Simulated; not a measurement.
## H-type MoSSe bilayer (3R stacking): gap against applied field, fitted and tested on a withheld row

System: H-type MoSSe bilayer (3R stacking), 2 Se, 2 Mo and 2 S in the cell. Cell as run: a = 3.216, b = 3.216, c = 27.402 Å, angles 90.0, 90.0, 120.0°, 6 atoms. From the study “H-type MoSSe bilayer (3R stacking) in a perpendicular field”.

Method: plane-wave DFT, PBE-D3(BJ), built-in PAW; response to a field along the normal, atoms held. The program's warnings: xc potential rough in thin density. Semilocal functionals give gaps that are too small, and excitons are not included. Spin-orbit coupling is left out, which matters for the bands of elements this heavy.

The smaller of the gaps on the path and on the k-mesh, counted as 0 under 0.03 eV.

Results; the value marked ? is withheld:

```tsv
applied field (V/Å)	gap (eV)
-0.4	1.0434
-0.3	1.0171
-0.2	0.9731
-0.1	0.9259
-0.05	0.9012
0	0.8758
0.05	0.8496
0.1	0.8228
0.2	?
0.3	0.7094
0.4	0.6498
```

Q: What gap should the row at applied field = 0.2 V/Å hold? Fit a suitable law to the other rows.

**Law.** A field shifts band edges to first order where they sit on different layers and to second order through mixing, so the gap is fitted as a parabola in the field. In symbols, E_g = c0 + c1 F + c2 F², with gap in eV.

**Fit.** Least squares on 10 rows gives c0 = 0.876869, c1 = -0.501442 and c2 = -0.178544.

```tsv
applied field (V/Å)	computed	fit	computed − fit
-0.4	1.0434	1.04888	-0.00548
-0.3	1.0171	1.01123	0.00587
-0.2	0.9731	0.97002	0.00308
-0.1	0.9259	0.92523	0.00067
-0.05	0.9012	0.90149	-0.00029
0	0.8758	0.87687	-0.00107
0.05	0.8496	0.85135	-0.00175
0.1	0.8228	0.82494	-0.00214
0.3	0.7094	0.71037	-0.00097
0.4	0.6498	0.64773	0.00207
```

The linear term is -0.501 eV per V/Å and the quadratic one -0.179 eV per (V/Å)².

**Prediction.** At applied field = 0.2 V/Å the law predicts 0.76944 eV. The computed value is 0.7672 eV, 0.00224 below the prediction (0.3 % of it). The row lies between fitted rows, so this is an interpolation. The miss is smaller than the rms residual of the fit, 0.00298.

Wall times in the study that this comes from, which may hold more runs than are used here (PBE-D3(BJ), MoSeS, 6 atoms, k-mesh 18×18×1, cutoff 420 eV), all on 4 threads of Arm Neoverse V1, shared host:

| run | runs | wall time |
| --- | --- | --- |
| SCF, bands and DOS | 1 | 21 s |
| SCF and bands | 10 | 21 to 23 s each |

[Logs are printed without paths, hosts, clocks, repeated set-up lines and the standing remarks that a program may print on its own settings, such as how far it seeks lower states.]

[Hosts, paths, dates, database ids (printed as entryN), source tags and the programs' standing remarks are cut or masked in the printed files.]

[Maps of the electrostatic potential energy from the program leave out the sawtooth potential of an applied field or a dipole correction, so their vacuum need not be flat; planar profiles and work functions include it.]
